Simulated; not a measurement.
# Puckered GeS bilayer (AA) in a perpendicular field, part 2 of 3

Wanted: the out-of-plane response of the puckered GeS bilayer (AA). A positive field points along +c.

Plane-wave DFT, PBE-D3(BJ), built-in PAW (the session's first sound run).

So far. Step 2 (Relaxation): The lattice constant a goes from 4.470 to 4.245 Å.

## 3. Single point, field 0

A sawtooth potential applies the field, turning back in the middle of the vacuum. With the dipole correction the typed value is the field outside the slab. The induced dipole is small, so the SCF threshold is tight.

The cell differs from the one that the last finished run ended in (c 46.780 → 26.250 Å).

The input, input.yaml:

```yaml
crystal:
  lattice:
    - [4.24509882, 0.0, 0.0]
    - [0.0, 3.7060796184, 0.0]
    - [0.0, 0.0, 26.2504347171]
  atoms:
    - { symbol: Ge, position: [0.0572393772, 0.0, 0.342851465] }
    - { symbol: S, position: [0.4438945263, 0.5, 0.3486474688] }
    - { symbol: S, position: [0.9454636978, 0.0, 0.4336382788] }
    - { symbol: Ge, position: [0.5534023986, 0.5, 0.4397019891] }
    - { symbol: Ge, position: [0.0534023986, 0.0, 0.5602980109] }
    - { symbol: S, position: [0.4454636978, 0.5, 0.5663617212] }
    - { symbol: S, position: [0.9438945263, 0.0, 0.6513525312] }
    - { symbol: Ge, position: [0.5572393772, 0.5, 0.657148535] }
kpoints:
  mp_grid: { grid: [10, 12, 1] }
  band_path:
    path:
      - [0, 0, 0]
      - [0.5, 0, 0]
      - [0.5, 0.5, 0]
      - [0, 0, 0]
      - [0, 0.5, 0]
      - [0.5, 0.5, 0]
    npoints: 16
hamiltonian:
  xc: pbe
  dispersion: d3bj
scf:
  occupations: { method: fermi_dirac, width: 0.02585 }
  convergence: { dr2_threshold: 1.0e-10 }
efield:
  axis: 3
  dipole_correction: true
  ramp_position: 0.97
  ramp_width: 0.06
  amplitude: 0
output:
  dos: { projected: true, e_range: [-6, 5] }
  bader: true
  write_potential: true
  write_density: true
  volumetric_format: npy
  elf: true
```

Command:

```
$ dft run input.yaml --threads 4 --pin off --max-ram 6144MiB --backend cpu --events-out ev --progress --plain --runs-dir out
```

Numbers of over 12 decimals in the logs are rounded to 6 here.

Output:

```text
[...]
Crystal: 8 atoms, lattice volume = 412.990 Å³
Basis set: ecut = 420 eV, 8065 PW (Γ)
Bands: 48, of which v1, the nominal top of the filled ones, is band 40 counted from 1 (39 counted from 0)
Symmetry: 2 space group operations
k-points: 42 of 120 (time reversal used)
[...]
SCF iter   1: F=—  HF=-20792.189013 eV  |F-HF|=—  |Δ(HF+E_count)|=         —  Δρ=1.56e-3  dr2=2.82e-2  ethr=1.77e-3  p=0.000 e·Å  D=6.36e-14 V/Å  ΔV_dip=-0.00 eV  dr2_dipole=7.46e-9  V_vac-E_F(+/−)=4.28/4.28 eV  ⟨swp⟩=7.5  Hψ=8086  notcnv=0  defer=3
efield: sawtooth ramp at fractional position 0.9700 (set: `efield.ramp_position`, or a place that a band, a saddle search or an elastic batch's reference lends), width 0.0600; the density the first Hamiltonian is built on has a dipole p = 0.000 e·Å; the dipole correction subtracts the counter field D = 6.36e-14 V/Å, which shifts the + side's vacuum level by -0.00 eV against the − side's; the planar-averaged density in the ramp window peaks in size at 1.1e-6 e/Å³
[...]
SCF iter   2: F=—  HF=-20792.188005 eV  |F-HF|=—  |Δ(HF+E_count)|=   1.01e-3  Δρ=9.47e-4  dr2=2.71e-2  ethr=3.52e-5  p=0.000 e·Å  D=2.24e-5 V/Å  ΔV_dip=-0.00 eV  dr2_dipole=5.74e-8  V_vac-E_F(+/−)=4.31/4.31 eV  ⟨swp⟩=3.1  Hψ=3424  notcnv=0  defer=115
[...]
SCF iter  12: F=-20792.185569 eV  HF=-20792.185569 eV  |F-HF|=3.64e-11  |Δ(HF+E_count)|=  2.91e-11  Δρ=4.07e-8  dr2=3.33e-11  ethr=1.00e-12  p=-0.000 e·Å  D=-4.27e-7 V/Å  ΔV_dip=0.00 eV  dr2_dipole=2.72e-15  V_vac-E_F(+/−)=4.16/4.16 eV  ⟨swp⟩=8.3  Hψ=5028  notcnv=0
[...]
SCF 1 converged in 12 iterations: F = -20792.185569 eV  dr2 = 3.33e-11
[...]
NSCF: frozen V_eff on 81 k-points
efield: sawtooth ramp at fractional position 0.9700 (kept from the solve that this one continues, or follows in the run), width 0.0600; the density the first Hamiltonian is built on has a dipole p = -0.000 e·Å; the dipole correction subtracts the counter field D = -4.27e-7 V/Å, which shifts the + side's vacuum level by +0.00 eV against the − side's; the planar-averaged density in the ramp window peaks in size at 1.7e-6 e/Å³
WARN: The output density's exchange-correlation potential varies sharply where the density is thin. Do not read a vacuum level from v_tot or v_xc, or from such a field of the output density. On a cell that repeats whose density bears no net charge and no dipole along the vacuum's axis use v_es (v_loc + v_h of the components); under efield.dipole_correction with no amplitude use v_es + v_field, which holds any externa [...]
SCF converged after 12 iterations
Free energy (F): -20792.185569 eV
[...]
Internal energy: -20792.185569 eV  (E = F + TS)
E sigma→0 (E₀):  -20792.185569 eV
Fermi energy:    0.762850 eV
Dipole field:    D = -0.000000 V/Å  (p = -0.000001 e·Å, saw-weighted, corrected)
Work function:   Φ+ = 4.1559 eV   Φ− = 4.1559 eV
Levels:          The Fermi level and band energies are counted from a zero that moves with the ramp; work functions are not
[...]
--- Band table (eV; the first three rows and the last of 42) ---
  k-point 0: bands = [... 36 lower, -1.6924, -1.6864, -0.5898, 0.0631, 1.4648, 2.5770, 2.8513, 2.9868, ... 4 higher]
  k-point 1: bands = [... 36 lower, -1.5539, -1.4999, -0.6228, 0.0489, 1.4957, 2.6268, 3.1248, 3.2525, ... 4 higher]
  k-point 2: bands = [... 36 lower, -1.3275, -1.2478, -0.7290, -0.0253, 1.6066, 2.7360, 2.9941, 3.0909, ... 4 higher]
  k-point 41: bands = [... 36 lower, -1.9273, -1.9273, -1.0898, -1.0897, 3.3719, 3.3719, 3.5187, 3.5187, ... 4 higher]
--- Bader charges: 8 sites ---
  site symbol  charge [e]  shift [e]
     0     Ge      0.8351     0.0011
     1      S     -0.8400     0.0011
     2      S     -0.8418     0.0011
     3     Ge      0.8466     0.0011
     4     Ge      0.8466     0.0011
     5      S     -0.8417     0.0011
     6      S     -0.8400     0.0011
     7     Ge      0.8351     0.0011
  estimated error of the sums over rays = 3.9e-4 e
```

Run time: 44 s. Hardware: 4 threads of Intel Xeon Platinum 8488C (Sapphire Rapids), shared host; peak memory 1.6 GiB.

This step gave:

| Item | Value |
| --- | --- |
| gap on the k-mesh | 1.315 eV |
| dipole along the normal | -1.09e-6 e·Å |
| gap along the path | 1.318 eV |
| smallest direct gap along the path | 1.402 eV |
| ionisation energy, upper face | 4.823 eV |
| electron affinity, upper face | 3.505 eV |
| gap, the smaller of path and mesh | 1.315 eV |

Running mean over a fixed 2.8 Å (it still follows the layers) of the planar mean; the ramp of the sawtooth is left out. Electron's electrostatic potential energy less the Fermi level against z:

z (Å), electron's electrostatic potential energy less the Fermi level (eV) and a bar from the least value:
```
        4       4.16 ##############################
        5       4.15 ##############################
        6       4.11 ##############################
        7       3.28 ###########################
        8      -1.30 #############
        9      -3.66 ######
       10      -5.50 #
       11      -4.56 ###
       12      -3.33 #######
       13      -0.90 ###############
       14      -2.83 #########
       15      -4.07 #####
       16      -5.69 
       17      -3.94 #####
       18      -2.36 ##########
       19       2.44 #########################
       20       4.06 ##############################
       21       4.15 ##############################
       22       4.16 ##############################
       23       4.16 ##############################
```

The density of states has structure finer than the step of the table below, so its rows give means over 0.25 eV, whole bins alone (the curve runs from -6 to 1.88 eV). Peaks (eV: height): -4.260: 9.38, -3.850: 6.45, -3.220: 7.13, -2.860: 9.52, -2.690: 6.94, -1.860: 9.41, -1.450: 8.09.

Density of states against energy, zero at the Fermi level of the run, which the smearing sets inside the gap; means over each step:

```
energy (eV)  density of states (states/eV a cell)
      -5.75                                 0.327
      -5.50                                  2.92
      -5.25                                  3.94
      -5.00                                  3.60
      -4.75                                  4.05
      -4.50                                  5.76
      -4.25                                  7.58
      -4.00                                  5.48
      -3.75                                  5.50
      -3.50                                  5.52
      -3.25                                  6.48
      -3.00                                  7.01
      -2.75                                  6.07
      -2.50                                  2.34
      -2.25                                  2.19
      -2.00                                  4.99
      -1.75                                  6.52
      -1.50                                  6.74
      -1.25                                  3.46
      -1.00                                  4.03
      -0.75                                  1.29
      -0.50                                     0
      -0.25                                     0
       0.00                                     0
       0.25                                     0
       0.50                                     0
       0.75                                 0.949
       1.00                                  2.77
       1.25                                  3.63
       1.50                                  3.89
       1.75                                  5.33
```

Projected DOS per atom over height of the atomic layer and energy from the Fermi level. Layers: GeS GeS GeS GeS from below.

Ten even steps from '_' (0.00 states/eV) to '@' (0.89 states/eV), each cell a mean:
```
**####**
++++++++
--------
________
________
________
________
::::::::
++++++++
@@####@@
%%@@@@%%
--::::--
++====++
@@%%%%@@
%%@@@@%%
########
%%####%%
@@@@@@@@
++****++
++++++++
--====--
________
```
Columns: height of the atomic layer (Å) from 9.08 to 17.2 (not evenly spaced); rows upwards: energy from the Fermi level (eV) from -5.96 to 1.87.

Electronic bands along the path, in eV, zero at the Fermi level of the run, which the smearing sets inside the gap:

```
  point  band 37  band 38  band 39  band 40  band 41  band 42  band 43  band 44
      Γ    -2.46    -2.45    -1.35    -0.70     0.70     1.81     2.09     2.22
halfway    -1.94    -1.32    -1.28    -1.19     1.13     1.59     1.82     2.21
      X    -1.06    -1.06    -1.02    -1.02     1.34     1.34     1.45     1.45
halfway    -2.01    -2.01    -1.69    -1.69     2.13     2.13     2.86     2.86
      S    -2.69    -2.69    -1.85    -1.85     2.61     2.61     2.76     2.76
halfway    -2.05    -1.85    -1.44    -0.97     1.22     1.76     1.92     2.15
      Γ    -2.46    -2.45    -1.35    -0.70     0.70     1.81     2.09     2.22
halfway    -1.84    -1.82    -1.60    -0.96     1.06     1.42     1.61     2.20
      Y    -1.81    -1.81    -1.45    -1.45     0.89     0.89     1.22     1.22
halfway    -2.40    -2.40    -1.76    -1.76     1.78     1.78     2.33     2.33
      S    -2.69    -2.69    -1.85    -1.85     2.61     2.61     2.76     2.76
```

ELF in the ca plane at fractional y = 0.000, with atoms of Ge and S within 0.2 Å of it. It is the smooth field of the valence electrons, not physical close to the nuclei.

Ten even steps from '0' (0.00) to '9' (0.90), each cell a mean:
```
00000000000000026999642346970179614763234796
00000000000000013689865435885688513776543688
00000000000000000135664312688886201365421368
00000000000000000000110000256642000011000135
00000000000000000000000000012210000000000001
00000000000000000000000000000000000000000000
00000000000000000000111110000000000011110000
00000000000000000012332221123321001233221112
00000000000000001356432222478886203543222357
00000000000000014787410134799999414640013589
00000000000000136998510136984599615640013698
```
Columns run along c (16.0 Å, from fractional 0.04 to 0.65 of the cell), rows up along a (4.2 Å). Atoms in or near the plane, at fractional coordinates: Ge at (0.34, 0.06), S at (0.43, 0.95), Ge at (0.56, 0.05).

Electrostatic potential energy in the ca plane at fractional y = 0.000, with atoms of Ge and S within 0.2 Å of it. With pseudopotentials it is smooth inside the atoms' cores, unlike the true potential.

Ten even steps from '0' (-37 eV) to '9' (5 eV), each cell a mean:
```
99999999999999999998520257601106999741026850
99999999999999999999865688720027999976568861
99999999999999999999998999975578999998899987
99999999999999999999999999998899999999999999
99999999999999999999999999999999999999999999
99999999999999999999999999999999999999999999
99999999999999999999999999999999999999999999
99999999999999999999876789999999999987678999
99999999999999999998521268998899999852136898
99999999999999999997300037863368999620004885
99999999999999999997300037610017999620004760
```
Columns run along c (16.0 Å, from fractional 0.04 to 0.65 of the cell; values clipped at the 3rd and 97th percentile), rows up along a (4.2 Å). Atoms in or near the plane, at fractional coordinates: Ge at (0.34, 0.06), S at (0.43, 0.95), Ge at (0.56, 0.05).

Valence density in the ca plane at fractional y = 0.000, with atoms of Ge and S within 0.2 Å of it. It is the smooth field of the valence electrons, not physical close to the nuclei.

Ten steps, logarithmic in the rise over the least value, from '0' (0 e/Å³) to '9' (37 e/Å³), each cell a mean:
```
00000000000000000001245321221122100124531122
00000000000000000000111111122221000011111122
00000000000000000000000000112211000000000012
00000000000000000000000000001100000000000001
00000000000000000000000000000000000000000000
00000000000000000000000000000000000000000000
00000000000000000000000000000000000000000000
00000000000000000000011100000000000001110000
00000000000000000000134210011110000013321001
00000000000000000001379621122221000147852112
00000000000000000001379731222222000148962122
```
Columns run along c (16.0 Å, from fractional 0.04 to 0.65 of the cell), rows up along a (4.2 Å). Atoms in or near the plane, at fractional coordinates: Ge at (0.34, 0.06), S at (0.43, 0.95), Ge at (0.56, 0.05).

The gap is 1.32 eV, with the valence edge 4.82 eV and the conduction edge 3.51 eV under the upper vacuum level.

## 4. Single point, field 0.1 V/Å

input.yaml, as its differences from that of step 3:

```diff
@@ -36,6 +36,4 @@
   ramp_width: 0.06
-  amplitude: 0
+  amplitude: 0.1
 output:
-  dos: { projected: true, e_range: [-6, 5] }
-  bader: true
   write_potential: true
@@ -43,2 +41 @@
   volumetric_format: npy
-  elf: true
```

Output:

```text
[...]
Crystal: 8 atoms, lattice volume = 412.990 Å³
Basis set: ecut = 420 eV, 8065 PW (Γ)
Bands: 48, of which v1, the nominal top of the filled ones, is band 40 counted from 1 (39 counted from 0)
Symmetry: 2 space group operations
k-points: 42 of 120 (time reversal used)
[...]
k-point 0: bands = [... 36 lower, -1.6866, -1.6774, -0.5920, 0.0644, 1.4617, 2.5765, 2.8427, 2.9942, ... 4 higher]
  k-point 1: bands = [... 36 lower, -1.5685, -1.4855, -0.6248, 0.0501, 1.4926, 2.6264, 3.1161, 3.2594, ... 4 higher]
  k-point 2: bands = [... 36 lower, -1.3390, -1.2373, -0.7307, -0.0241, 1.6037, 2.7350, 2.9855, 3.0990, ... 4 higher]
  k-point 41: bands = [... 36 lower, -1.9331, -1.9253, -1.0910, -1.0865, 3.3498, 3.3794, 3.5232, 3.5261, ... 4 higher]
[key lines of the parts left out:]
SCF converged after 15 iterations
Free energy (F): -20792.189901 eV
Fermi energy:    0.767277 eV
Dipole field:    D = 0.037953 V/Å  (p = 0.086622 e·Å, saw-weighted, corrected)
```

Wall time 31 s (4 threads); peak memory 1.3 GiB.

The dipole is 0.0866 e·Å, and the gap 1.291 eV.

## 5. Atoms held, field -0.1 V/Å

input.yaml, as its differences from that of step 4:

```diff
@@ -36,3 +36,3 @@
   ramp_width: 0.06
-  amplitude: 0.1
+  amplitude: -0.1
 output:
```

Output:

```text
[...]
Crystal: 8 atoms, lattice volume = 412.990 Å³
Basis set: ecut = 420 eV, 8065 PW (Γ)
Bands: 48, of which v1, the nominal top of the filled ones, is band 40 counted from 1 (39 counted from 0)
Symmetry: 2 space group operations
k-points: 42 of 120 (time reversal used)
[...]
k-point 0: bands = [... 36 lower, -1.6866, -1.6774, -0.5920, 0.0644, 1.4617, 2.5765, 2.8427, 2.9942, ... 4 higher]
  k-point 1: bands = [... 36 lower, -1.5685, -1.4855, -0.6248, 0.0501, 1.4926, 2.6264, 3.1161, 3.2594, ... 4 higher]
  k-point 2: bands = [... 36 lower, -1.3390, -1.2373, -0.7307, -0.0241, 1.6037, 2.7350, 2.9855, 3.0990, ... 4 higher]
  k-point 41: bands = [... 36 lower, -1.9330, -1.9253, -1.0910, -1.0864, 3.3498, 3.3794, 3.5232, 3.5261, ... 4 higher]
[key lines of the parts left out:]
SCF converged after 15 iterations
Free energy (F): -20792.189901 eV
Fermi energy:    0.767277 eV
Dipole field:    D = -0.037955 V/Å  (p = -0.086625 e·Å, saw-weighted, corrected)
```

Wall time 30 s (4 threads); peak memory 1.3 GiB; 2 min of CPU time.

The dipole is -0.0866 e·Å, and the gap 1.291 eV.

## 6. Atoms held, field 0.2 V/Å

input.yaml, as its differences from that of step 5:

```diff
@@ -36,3 +36,3 @@
   ramp_width: 0.06
-  amplitude: -0.1
+  amplitude: 0.2
 output:
```

Output:

```text
[...]
Crystal: 8 atoms, lattice volume = 412.990 Å³
Basis set: ecut = 420 eV, 8065 PW (Γ)
Bands: 48, of which v1, the nominal top of the filled ones, is band 40 counted from 1 (39 counted from 0)
Symmetry: 2 space group operations
k-points: 42 of 120 (time reversal used)
[...]
k-point 0: bands = [... 36 lower, -1.6714, -1.6563, -0.5985, 0.0681, 1.4523, 2.5745, 2.8209, 3.0123, ... 4 higher]
  k-point 1: bands = [... 36 lower, -1.5953, -1.4591, -0.6311, 0.0538, 1.4835, 2.6246, 3.0938, 3.2759, ... 4 higher]
  k-point 2: bands = [... 36 lower, -1.3644, -1.2152, -0.7357, -0.0206, 1.5950, 2.7314, 2.9652, 3.1176, ... 4 higher]
  k-point 41: bands = [... 36 lower, -1.9424, -1.9269, -1.0903, -1.0813, 3.3177, 3.3723, 3.5349, 3.5453, ... 4 higher]
[key lines of the parts left out:]
SCF converged after 15 iterations
Free energy (F): -20792.202897 eV
Fermi energy:    0.774406 eV
Dipole field:    D = 0.075928 V/Å  (p = 0.173293 e·Å, saw-weighted, corrected)
```

The job ended after 31 s (4 threads; peak memory 1.3 GiB; 2 min of CPU time).

The dipole is 0.173 e·Å, and the gap 1.247 eV.

## 7. Atoms held, field -0.2 V/Å

input.yaml, as its differences from that of step 6:

```diff
@@ -36,3 +36,3 @@
   ramp_width: 0.06
-  amplitude: 0.2
+  amplitude: -0.2
 output:
```

Output:

```text
[...]
Crystal: 8 atoms, lattice volume = 412.990 Å³
Basis set: ecut = 420 eV, 8065 PW (Γ)
Bands: 48, of which v1, the nominal top of the filled ones, is band 40 counted from 1 (39 counted from 0)
Symmetry: 2 space group operations
k-points: 42 of 120 (time reversal used)
[...]
k-point 0: bands = [... 36 lower, -1.6714, -1.6563, -0.5985, 0.0681, 1.4523, 2.5745, 2.8209, 3.0123, ... 4 higher]
  k-point 1: bands = [... 36 lower, -1.5953, -1.4591, -0.6311, 0.0538, 1.4835, 2.6246, 3.0938, 3.2759, ... 4 higher]
  k-point 2: bands = [... 36 lower, -1.3644, -1.2152, -0.7357, -0.0206, 1.5950, 2.7314, 2.9652, 3.1176, ... 4 higher]
  k-point 41: bands = [... 36 lower, -1.9424, -1.9270, -1.0903, -1.0812, 3.3177, 3.3723, 3.5349, 3.5453, ... 4 higher]
[key lines of the parts left out:]
SCF converged after 15 iterations
Free energy (F): -20792.202897 eV
Fermi energy:    0.774405 eV
Dipole field:    D = -0.075930 V/Å  (p = -0.173296 e·Å, saw-weighted, corrected)
```

It took 31 s on 4 threads; peak memory 1.3 GiB; 2 min of CPU time.

The dipole is -0.173 e·Å, and the gap 1.247 eV.

## 8. Atoms held, field 0.35 V/Å

input.yaml, as its differences from that of step 7:

```diff
@@ -36,4 +36,6 @@
   ramp_width: 0.06
-  amplitude: -0.2
+  amplitude: 0.35
 output:
+  dos: { projected: true, e_range: [-6, 5] }
+  bader: true
   write_potential: true
@@ -41 +43,2 @@
   volumetric_format: npy
+  elf: true
```

Output:

```text
[...]
Crystal: 8 atoms, lattice volume = 412.990 Å³
Basis set: ecut = 420 eV, 8065 PW (Γ)
Bands: 48, of which v1, the nominal top of the filled ones, is band 40 counted from 1 (39 counted from 0)
Symmetry: 2 space group operations
k-points: 42 of 120 (time reversal used)
[...]
--- Bader charges: 8 sites ---
  site symbol  charge [e]  shift [e]
     0     Ge      0.8177     0.0011
     1      S     -0.8497     0.0011
     2      S     -0.8362     0.0011
     3     Ge      0.8529     0.0011
     4     Ge      0.8400     0.0011
     5      S     -0.8468     0.0011
     6      S     -0.8300     0.0011
     7     Ge      0.8521     0.0011
  estimated error of the sums over rays = 4.1e-4 e
[key lines of the parts left out:]
SCF converged after 15 iterations
Free energy (F): -20792.238649 eV
Fermi energy:    0.780846 eV
Dipole field:    D = 0.132946 V/Å  (p = 0.303427 e·Å, saw-weighted, corrected)
```

Run time: 50 s. Hardware: 4 threads; peak memory 1.5 GiB; 3.3 min of CPU time.

The dipole is 0.303 e·Å, and the gap 1.167 eV.

(Continued in part 3 of 3.)

[Logs are printed without paths, hosts, clocks, repeated set-up lines and the standing remarks that a program may print on its own settings, such as how far it seeks lower states.]

[Hosts, paths, dates, database ids (printed as entryN), source tags and the programs' standing remarks are cut or masked in the printed files.]

[Maps of the electrostatic potential energy from the program leave out the sawtooth potential of an applied field or a dipole correction, so their vacuum need not be flat; planar profiles and work functions include it.]

[The density of states shown here was stored with 400 of the rows of the run's finer table, so its peaks can read low, often by over a quarter, or be missed, and its means over a window can be off by a tenth or more.]
